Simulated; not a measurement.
## The Bi2Se3 quintuple layer monolayer under a gate

Aim: charge, voltage and capacitance of the Bi2Se3 quintuple layer monolayer in a field-effect set-up.

Method: plane-wave DFT, PBE-D3(BJ), built-in PAW.

### Step 1. Set-up

The cell holds 5 atoms: 3 Se and 2 Bi. Cell: a = 4.190 Å, b = 4.190 Å, c = 45.400 Å, α = 90.0°, β = 90.0°, γ = 120.0°. Vacuum lies along c.

### Step 2. Relaxation

The starting cell is a guess, so the in-plane lattice and the atoms are relaxed first, with the slab cut off from its images along the normal.

Contents of input.yaml:

```yaml
crystal:
  lattice:
    - [4.19, 0.0, 0.0]
    - [-2.095, 3.6286464419, 0.0]
    - [0.0, 0.0, 45.4000000022]
  atoms:
    - { symbol: Se, position: [0.3333333333, 0.6666666667, 0.4207048458] }
    - { symbol: Bi, position: [0.6666666667, 0.3333333333, 0.4570484581] }
    - { symbol: Se, position: [0.0, 0.0, 0.5] }
    - { symbol: Bi, position: [0.3333333333, 0.6666666667, 0.5429515419] }
    - { symbol: Se, position: [0.6666666667, 0.3333333333, 0.5792951542] }
  periodic: [true, true, false]
kpoints:
  mp_grid: { grid: [12, 12, 1] }
hamiltonian:
  xc: pbe
  dispersion: d3bj
scf:
  occupations: { method: fermi_dirac, width: 0.05 }
  convergence: { dr2_threshold: 1.0e-09 }
relax:
  f_tol: 0.004
  max_steps: 90
  cell: {}
output:
  write_potential: true
  write_density: true
  volumetric_format: npy
```

Started as:

```console
$ dft run input.yaml --threads 4 --pin off --max-ram 16384MiB --backend cpu --events-out ev --progress --plain --runs-dir out
```

Numbers of over 12 decimals in the logs are rounded to 6 here.

Log:

```text
Warning: relax.cell: scf.convergence.dr2_threshold = 1e-9 eV is looser than the 1.69010275792e-10 eV advised for a relaxation that steers and ends on the stress (1e-10 eV for each atom of the cell: 5, times the square of relax.cell.stress_2d_tol = 0.05 N/m over 17.2 Å (the atoms' height at the walk's start and 5 Å past either face), 2.907e-2 GPa, over a crystal's default 0.05). What an SCF threshold leaves in a stress goes as its square root, and in the free energy as the threshold itself, and one threshold admits the most on a small cell: [figures from the program's tests cut] Set scf.convergence.dr2_threshold to 1.69010275792e-10 eV or tighter. [rest of the remark cut]
Engine: dft, aarch64-unknown-linux-gnu
Pseudopotentials: kind: paw
Pseudopotential: Se, paw, valence charge 16, recommended cutoff 420 eV (normal), Se.paw
Pseudopotential: Bi, paw, valence charge 15, recommended cutoff 420 eV (normal), Bi.paw
Functional definition: PBE
  parameter kappa = 0.804
  parameter beta = 0.066725
  exchange = pbe_x(kappa = kappa, mu = beta*pi^2/3)
  correlation = pbe_c(beta = beta)
Crystal: 5 atoms, lattice volume = 690.263 Å³
Basis set: ecut = 420 eV, 13285 PW (Γ), exchange–correlation on 60×60×640 points (8 copies of the dense FFT grid, shifted against one another)
Bands: 47, of which v1, the nominal top of the filled ones, is band 39 counted from 1 (38 counted from 0)
Symmetry: 12 space group operations
Space group: P-3m1 (ITA 164), of the structure as read, at distance tolerance 8.8e-5 Å
k-points: 19 of 144
Non-local potential: Se, projectors of the file, l = 0: 2, l = 1: 2, l = 2: 3, l = 3: 1
Non-local potential: Bi, projectors of the file, l = 0: 2, l = 1: 2, l = 2: 2, l = 3: 2
PAW form: soft (Blöchl's): semilocal exchange-correlation on the pseudo side does not see the compensation charge
PAW one-centre angular grid: Se, 590 points (default); XC on 64 Gauss nodes
PAW one-centre angular grid: Bi, 590 points (default); XC on 64 Gauss nodes
Initial density: superposition of atomic densities (neutral atoms: chi_scale 0, normalization atom), corrected by the library's trained network
Initial wavefunctions: pseudopotential atomic-orbital guess
Functional: x = pbe(κ = 0.804, μ = 0.219515), c = pbe(β = 0.066725)
SCF iter   1: F=—  HF=-41203.750914 eV  |F-HF|=—  |Δ(HF+E_count)|=         —  Δρ=5.71e-4  dr2=3.68e-3  ethr=1.77e-3  ⟨swp⟩=18.8  Hψ=5577  notcnv=0  defer=4
preconditioner: auto → Resta (q_TF=auto, 1.897 Å⁻¹)  ε∞=1.7  [insulator: Δε(μ)=0.983 eV  Ē_g=8.976 eV  σ=0.050 eV  W_gap=1.00  n_scr=92 (ndim 8)  ℏωp=7.5 eV  f_vac=0.765  D(μ)=0.00/eV (n_scr^D=0)  ε∞_Penn≈1.7  vacuum switching on, ρ_ref=5.8e-3 e/Å³]
SCF iter   2: F=—  HF=-41203.753310 eV  |F-HF|=—  |Δ(HF+E_count)|=   2.40e-3  Δρ=3.25e-4  dr2=3.78e-3  ethr=4.72e-6  ⟨swp⟩=4.7  Hψ=2576  notcnv=0  defer=29
SCF iter   3: F=—  HF=-41203.753507 eV  |F-HF|=—  |Δ(HF+E_count)|=   1.96e-4  Δρ=2.83e-4  dr2=3.69e-3  ethr=4.72e-6  ⟨swp⟩=2.0  Hψ=1014  notcnv=0  defer=29
SCF iter   4: F=—  HF=-41203.753280 eV  |F-HF|=—  |Δ(HF+E_count)|=   2.26e-4  Δρ=9.81e-5  dr2=1.42e-4  ethr=4.72e-6  ⟨swp⟩=1.3  Hψ=884  notcnv=0  defer=29
SCF iter   5: F=—  HF=-41203.753371 eV  |F-HF|=—  |Δ(HF+E_count)|=   9.06e-5  Δρ=2.65e-5  dr2=9.44e-6  ethr=1.82e-7  ⟨swp⟩=3.0  Hψ=1230  notcnv=0  defer=29
SCF iter   6: F=—  HF=-41203.753379 eV  |F-HF|=—  |Δ(HF+E_count)|=   7.56e-6  Δρ=8.86e-6  dr2=6.64e-7  ethr=1.21e-8  ⟨swp⟩=3.1  Hψ=1406  notcnv=0  defer=29
SCF iter   7: F=—  HF=-41203.753151 eV  |F-HF|=—  |Δ(HF+E_count)|=   2.28e-4  Δρ=3.29e-6  dr2=1.35e-7  ethr=8.51e-10  ⟨swp⟩=3.1  Hψ=1579  notcnv=0  defer=29
SCF iter   8: F=—  HF=-41203.753151 eV  |F-HF|=—  |Δ(HF+E_count)|=   5.28e-8  Δρ=7.76e-7  dr2=4.48e-9  ethr=1.73e-10  ⟨swp⟩=3.2  Hψ=1781  notcnv=0  defer=29
SCF iter   9: F=-41203.753151 eV  HF=-41203.753151 eV  |F-HF|=1.44e-9  |Δ(HF+E_count)|=   2.09e-8  Δρ=2.33e-7  dr2=3.85e-10  ethr=1.28e-12  ⟨swp⟩=12.6  Hψ=7185  notcnv=0
SCF 1 converged in 9 iterations: F = -41203.753151 eV  dr2 = 3.85e-10
  greatest PAW one-centre occupation: 1.000 electrons in one spin orbital (limit 2), on the Se atom at site 4 (counted from 0), in its partial waves of l = 2
relax step   1: F+E_penalty+E_count = -41203.75315095 eV  Δ(F+E_penalty+E_count) = +0.000e0 eV  max|allowed force component| = 6.557e-1 eV/Å  Δτ_max = 0.0000 Å  P = -2.981 N/m  Ω = 690.263 Å³  fix = [c, alpha, beta]  reactions: c -0.000 N/m  (9 SCF iters, accepted)
Crystal: 5 atoms, lattice volume = 677.643 Å³
Basis set: ecut = 420 eV, 13069 PW (Γ), exchange–correlation on 60×60×640 points (8 copies of the dense FFT grid, shifted against one another)
Initial density: handed on by an earlier stage of this run
Initial wavefunctions: those handed on with the density
iter 1 solved again at ethr=1.10e-4 eV; its pass at ethr=3.10e-3 eV (dr2=8.62e-2 eV) is discarded
SCF iter   1: F=—  HF=-41203.812012 eV  |F-HF|=—  |Δ(HF+E_count)|=         —  Δρ=2.27e-3  dr2=8.76e-2  ethr=1.10e-4  ⟨swp⟩=3.4  Hψ=4972  notcnv=0
preconditioner: auto → Resta (q_TF=auto, 1.903 Å⁻¹)  ε∞=1.7  [insulator: Δε(μ)=0.758 eV  Ē_g=9.347 eV  σ=0.050 eV  W_gap=1.00  n_scr=92 (ndim 8)  ℏωp=7.5 eV  f_vac=0.773  D(μ)=0.00/eV (n_scr^D=0)  ε∞_Penn≈1.7  vacuum switching on, ρ_ref=6.3e-3 e/Å³]
SCF iter   2: F=—  HF=-41203.816480 eV  |F-HF|=—  |Δ(HF+E_count)|=   4.47e-3  Δρ=1.88e-3  dr2=1.50e-1  ethr=1.10e-4  ⟨swp⟩=5.1  Hψ=1815  notcnv=0
SCF iter   3: F=—  HF=-41203.799419 eV  |F-HF|=—  |Δ(HF+E_count)|=   1.71e-2  Δρ=9.85e-4  dr2=1.07e-2  ethr=1.10e-4  ⟨swp⟩=3.7  Hψ=1329  notcnv=0  defer=1
SCF iter   4: F=—  HF=-41203.798596 eV  |F-HF|=—  |Δ(HF+E_count)|=   8.23e-4  Δρ=3.05e-4  dr2=7.20e-4  ethr=1.37e-5  ⟨swp⟩=2.5  Hψ=1376  notcnv=0  defer=4
SCF iter   5: F=—  HF=-41203.798651 eV  |F-HF|=—  |Δ(HF+E_count)|=   5.53e-5  Δρ=9.55e-5  dr2=3.81e-5  ethr=9.22e-7  ⟨swp⟩=2.9  Hψ=1589  notcnv=0  defer=4
SCF iter   6: F=—  HF=-41203.798654 eV  |F-HF|=—  |Δ(HF+E_count)|=   2.28e-6  Δρ=2.40e-5  dr2=3.32e-6  ethr=4.89e-8  ⟨swp⟩=3.0  Hψ=1589  notcnv=0  defer=4
SCF iter   7: F=—  HF=-41203.798428 eV  |F-HF|=—  |Δ(HF+E_count)|=   2.26e-4  Δρ=4.51e-6  dr2=1.27e-7  ethr=4.26e-9  ⟨swp⟩=3.2  Hψ=1513  notcnv=0  defer=4
SCF iter   8: F=—  HF=-41203.798428 eV  |F-HF|=—  |Δ(HF+E_count)|=   1.69e-7  Δρ=1.93e-6  dr2=4.52e-8  ethr=1.63e-10  ⟨swp⟩=2.9  Hψ=1847  notcnv=0  defer=4
SCF iter   9: F=—  HF=-41203.798428 eV  |F-HF|=—  |Δ(HF+E_count)|=   2.12e-8  Δρ=4.47e-7  dr2=1.34e-9  ethr=5.80e-11  ⟨swp⟩=4.0  Hψ=1881  notcnv=0  defer=4
[...]
SCF iter   2: F=—  HF=-41203.854407 eV  |F-HF|=—  |Δ(HF+E_count)|=   2.33e-3  Δρ=1.11e-3  dr2=5.57e-2  ethr=3.28e-5  ⟨swp⟩=4.1  Hψ=1637  notcnv=0
SCF iter   3: F=—  HF=-41203.848342 eV  |F-HF|=—  |Δ(HF+E_count)|=   6.07e-3  Δρ=5.07e-4  dr2=1.58e-3  ethr=3.28e-5  ⟨swp⟩=3.0  Hψ=1250  notcnv=0
SCF iter   4: F=—  HF=-41203.848192 eV  |F-HF|=—  |Δ(HF+E_count)|=   1.50e-4  Δρ=1.17e-4  dr2=7.13e-5  ethr=2.03e-6  ⟨swp⟩=3.3  Hψ=1637  notcnv=0
SCF iter   5: F=—  HF=-41203.848214 eV  |F-HF|=—  |Δ(HF+E_count)|=   2.14e-5  Δρ=4.30e-5  dr2=8.75e-6  ethr=9.15e-8  ⟨swp⟩=2.8  Hψ=1846  notcnv=0
SCF iter   6: F=—  HF=-41203.848219 eV  |F-HF|=—  |Δ(HF+E_count)|=   5.70e-6  Δρ=1.04e-5  dr2=7.29e-7  ethr=1.12e-8  ⟨swp⟩=2.8  Hψ=1338  notcnv=0
SCF iter   7: F=—  HF=-41203.847993 eV  |F-HF|=—  |Δ(HF+E_count)|=   2.27e-4  Δρ=2.64e-6  dr2=4.95e-8  ethr=9.35e-10  ⟨swp⟩=2.9  Hψ=1457  notcnv=0
SCF iter   8: F=—  HF=-41203.847993 eV  |F-HF|=—  |Δ(HF+E_count)|=   5.77e-8  Δρ=1.12e-6  dr2=6.48e-9  ethr=6.35e-11  ⟨swp⟩=3.1  Hψ=1836  notcnv=0
SCF iter   9: F=-41203.847993 eV  HF=-41203.847993 eV  |F-HF|=9.82e-10  |Δ(HF+E_count)|=   2.50e-8  Δρ=2.07e-7  dr2=2.87e-10  ethr=1.28e-12  ⟨swp⟩=12.3  Hψ=6769  notcnv=0
SCF 3 converged in 9 iterations: F = -41203.847993 eV  dr2 = 2.87e-10
relax step   3: F+E_penalty+E_count = -41203.84799268 eV  Δ(F+E_penalty+E_count) = -4.956e-2 eV  max|allowed force component| = 8.734e-3 eV/Å  Δτ_max = 0.0973 Å  P = -0.456 N/m  Ω = 675.379 Å³  energy of the carried Pulay correction = +4.176e-4 eV  fix = [c, alpha, beta]  reactions: c -0.000 N/m  (9 SCF iters, accepted)
[...]
relax step   4: F+E_penalty+E_count = -41203.84989435 eV  Δ(F+E_penalty+E_count) = -1.902e-3 eV  max|allowed force component| = 6.914e-3 eV/Å  Δτ_max = 0.0114 Å  P = -0.154 N/m  Ω = 670.736 Å³  energy of the carried Pulay correction = +5.497e-4 eV  fix = [c, alpha, beta]  reactions: c -0.000 N/m  (7 SCF iters, accepted)
[...]
relax step   5: F+E_penalty+E_count = -41203.85014262 eV  Δ(F+E_penalty+E_count) = -2.483e-4 eV  max|allowed force component| = 1.092e-3 eV/Å  Δτ_max = 0.0033 Å  P = -0.009 N/m  Ω = 668.833 Å³  energy of the carried Pulay correction = +6.042e-4 eV  fix = [c, alpha, beta]  reactions: c -0.000 N/m  (7 SCF iters, accepted)
Initial wavefunctions: pseudopotential atomic-orbital guess (no wavefunctions were taken with the density)
iter 1 solved again at ethr=5.95e-7 eV; its pass at ethr=3.10e-3 eV (dr2=4.64e-4 eV) is discarded
SCF iter   1: F=—  HF=-41203.849442 eV  |F-HF|=—  |Δ(HF+E_count)|=         —  Δρ=1.62e-5  dr2=3.43e-7  ethr=5.95e-7  ⟨swp⟩=5.5  Hψ=8641  notcnv=0
eigensolver tolerance schedule: the retry pair's looser diagonalisation over-reported the residual by 1353.04 of it (diagonalisation noise at 0.35 of the residual, at the tolerance the schedule requests for it); recorded, not acted on — ethr = c·dr2/N_el stays at c = 1.0e-1
preconditioner: auto → Resta (q_TF=auto, 1.907 Å⁻¹)  ε∞=1.7  [insulator: Δε(μ)=0.943 eV  Ē_g=9.236 eV  σ=0.050 eV  W_gap=1.00  n_scr=92 (ndim 8)  ℏωp=7.6 eV  f_vac=0.768  D(μ)=0.00/eV (n_scr^D=0)  ε∞_Penn≈1.7  vacuum switching on, ρ_ref=6.2e-3 e/Å³]
SCF iter   2: F=—  HF=-41203.849497 eV  |F-HF|=—  |Δ(HF+E_count)|=   5.57e-5  Δρ=7.72e-6  dr2=9.30e-8  ethr=4.39e-10  ⟨swp⟩=5.2  Hψ=2927  notcnv=0
SCF iter   3: F=—  HF=-41203.849497 eV  |F-HF|=—  |Δ(HF+E_count)|=   1.24e-7  Δρ=2.94e-6  dr2=3.72e-7  ethr=1.19e-10  ⟨swp⟩=2.8  Hψ=1744  notcnv=0  recentre
SCF iter   4: F=—  HF=-41203.849497 eV  |F-HF|=—  |Δ(HF+E_count)|=   3.68e-8  Δρ=1.57e-6  dr2=1.41e-8  ethr=1.19e-10  ⟨swp⟩=2.9  Hψ=1390  notcnv=0
SCF iter   5: F=-41203.849497 eV  HF=-41203.849497 eV  |F-HF|=1.06e-9  |Δ(HF+E_count)|=   1.54e-9  Δρ=7.19e-7  dr2=8.18e-10  ethr=1.28e-12  ⟨swp⟩=15.5  Hψ=7781  notcnv=0
SCF 6 converged in 5 iterations: F = -41203.849497 eV  dr2 = 8.18e-10
relax step   6: F+E_penalty+E_count = -41203.84949729 eV  Δ(F+E_penalty+E_count) = +6.453e-4 eV  max|allowed force component| = 9.931e-4 eV/Å  Δτ_max = 0.0000 Å  P = -0.007 N/m  Ω = 668.833 Å³  fix = [c, alpha, beta]  reactions: c -0.000 N/m  stress off target by 6.97e-3 N/m on what of the cell is left free  SCF on the basis re-selected at this cell (its energy is not comparable with the rows above)  (5 SCF iters)
basis re-selected at this cell: Δ(F+E_penalty+E_count) = +6.453e-4 eV, ΔP = +0.002 N/m vs the last step (what re-selecting the basis moved, of the pressure what is left beyond the Pulay correction that the steps carried, after the strain that the cell walked since its last selection, with what the two solves' SCF thresholds leave and, on support functions, any second-order correction that the steps lacked; it is no m [...]
WARN: The output density's exchange-correlation potential varies sharply where the density is thin. Do not read a vacuum level from v_tot or v_xc, or from such a field of the output density. On a cell that repeats whose density bears no net charge and no dipole along the vacuum's axis use v_es (v_loc + v_h of the components); under efield.dipole_correction with no amplitude use v_es + v_field, which holds any externa [...]
SCF converged after 5 iterations
Free energy (F): -41203.849497 eV
Harris-Foulkes:  -41203.849497 eV  (|F-HF|=1.06e-9)
Internal energy: -41203.849491 eV  (E = F + TS)
E sigma→0 (E₀):  -41203.849494 eV
Entropy (-TS):   -0.000006 eV (-0.001 meV/atom)
Fermi energy:    -5.389243 eV
--- Per-component energies (eV) ---
  E_band       = -2462.319136
  E_kinetic    = 956.969774
  E_local      = -322819.799610  (includes V_loc(G=0)·N_el)
  E_nonlocal   = -663.350615
  E_hartree    = 160281.235712
  E_xc         = -616.426538
  E_vxc        = -584.026855  (∫ρ·V_xc dr)
  E_paw        = -27059.083795  (= ΣΔE_a)
  E_vpaw       = 85.414147  (= ΣTr[D̂ρ^β])
  E_aug_tail   = -0.002637  (compensation charges beyond the density's cutoff)
  E_ewald      = 148718.202096
  E_disp       = -1.593879  (pairwise vdW)
  E_smearing   = -0.000006  (= −TS)
  E_closure    = 0.000000  (closes the sum)
  Σ components = -41203.849497   (vs F -41203.849497, Δ=0.00e0)
--- Forces (eV/Å), atoms counted from 1 ---
  atom   1  Se     0.00000000    -0.00000000     0.00010158
  atom   2  Bi    -0.00000000     0.00000000    -0.00099310
  atom   3  Se     0.00000000     0.00000000     0.00000000
  atom   4  Bi     0.00000000    -0.00000000     0.00099310
  atom   5  Se     0.00000000     0.00000000    -0.00010158
  max |Σ_I F_I| component: 2.31e-18 eV/Å
--- 2D stress c σ (N/m, compression-positive) ---
       -0.006971      -0.000000       0.000000
       -0.000000      -0.006971      -0.000000
        0.000000      -0.000000      -0.000000
  P = ½ c Tr σ = -0.0070 N/m
--- Band table (eV; the first three rows and the last of 19) ---
  k-point 0: bands = [... 35 lower, -6.6842, -6.5792, -6.5792, -6.2997, -4.9975, -3.7494, -3.7494, -3.2412, ... 4 higher]
  k-point 1: bands = [... 35 lower, -7.0251, -6.5437, -6.3462, -5.9964, -4.5628, -3.9946, -3.6369, -3.0261, ... 4 higher]
  k-point 2: bands = [... 35 lower, -7.2417, -6.5330, -6.2744, -6.0087, -4.2707, -3.4766, -3.3966, -3.0632, ... 4 higher]
  k-point 18: bands = [... 35 lower, -8.2294, -7.2684, -6.3458, -6.3458, -3.6362, -2.8336, -2.8336, -1.5756, ... 4 higher]
  the weakly bound empty levels are not read free of the cell's end (no_gap_told)
--- Relaxed structure (5 steps of the walk, 5 accepted, 1 SCFs on fresh bases) ---
  F+E_penalty+E_count = -41203.84949729 eV   max|allowed force component| = 9.931e-4 eV/Å   (the final SCF, on the basis selected at the relaxed cell)
  cell:  # Å, volume = 668.8327 Å³
    - [4.124445, 0, 0]
    - [-2.062222, 3.571874, 0]
    - [0, 0, 45.4000000022]
  atoms:
    - { symbol: Se, position: [0.333333, 0.666667, 0.422527] }
    - { symbol: Bi, position: [0.666667, 0.333333, 0.457320] }
    - { symbol: Se, position: [0, 0, 0.5] }
    - { symbol: Bi, position: [0.333333, 0.666667, 0.542680] }
    - { symbol: Se, position: [0.666667, 0.333333, 0.577473] }
```

The job ended after 58 s (4 threads of Arm Neoverse V1, shared host; peak memory 1.5 GiB; 3.8 min of CPU time).

The steps of the relaxation:

| step | energy less that of the first step (eV) | largest force component (eV/Å) | volume (Å³) |
| --- | --- | --- | --- |
| 1 | 0.0000 | 0.6557 | 690.26 |
| 2 | -0.0453 | 0.5673 | 677.64 |
| 3 | -0.0948 | 0.0087 | 675.38 |
| 4 | -0.0967 | 0.0069 | 670.74 |
| 5 | -0.0970 | 0.0011 | 668.83 |
| 6* | -0.0963 | 0.0010 | 668.83 |

Relaxation steps marked * repeat the geometry before them on a plane-wave basis chosen anew for their cell, so energy and pressure can jump there.

Forces are held to the 12 operations that the run works with; a distortion that breaks them can't arise in this run.

| cell as run | before | after | change |
| --- | --- | --- | --- |
| a (Å) | 4.190 | 4.124 | -1.6 % |
| b (Å) | 4.190 | 4.124 | -1.6 % |

The atoms that moved most (Å, along periodic axes as changes of fractional coordinates times the final cell, across vacuum about the mean position):

| atom | dx | dy | dz | length |
| --- | --- | --- | --- | --- |
| Se5 | 0.000 | 0.000 | -0.083 | 0.083 |
| Se1 | 0.000 | 0.000 | 0.083 | 0.083 |
| Bi4 | 0.000 | 0.000 | -0.012 | 0.012 |
| Bi2 | 0.000 | 0.000 | 0.012 | 0.012 |

Final coordinates:

```xyz
5
Lattice="4.1244 0.0000 0.0000 -2.0622 3.5719 0.0000 0.0000 0.0000 45.4000" Properties=species:S:1:pos:R:3
Se    0.0000    2.3812   19.1827
Bi    2.0622    1.1906   20.7623
Se    0.0000    0.0000   22.7000
Bi    0.0000    2.3812   24.6377
Se    2.0622    1.1906   26.2173
```

The lattice constant a goes from 4.190 to 4.124 Å.

[end of part 1 of 3]

[Logs are printed without paths, hosts, clocks, repeated set-up lines and the standing remarks that a program may print on its own settings, such as how far it seeks lower states.]

[Hosts, paths, dates, database ids (printed as entryN), source tags and the programs' standing remarks are cut or masked in the printed files.]

[Maps of the electrostatic potential energy from the program leave out the sawtooth potential of an applied field or a dipole correction, so their vacuum need not be flat; planar profiles and work functions include it.]
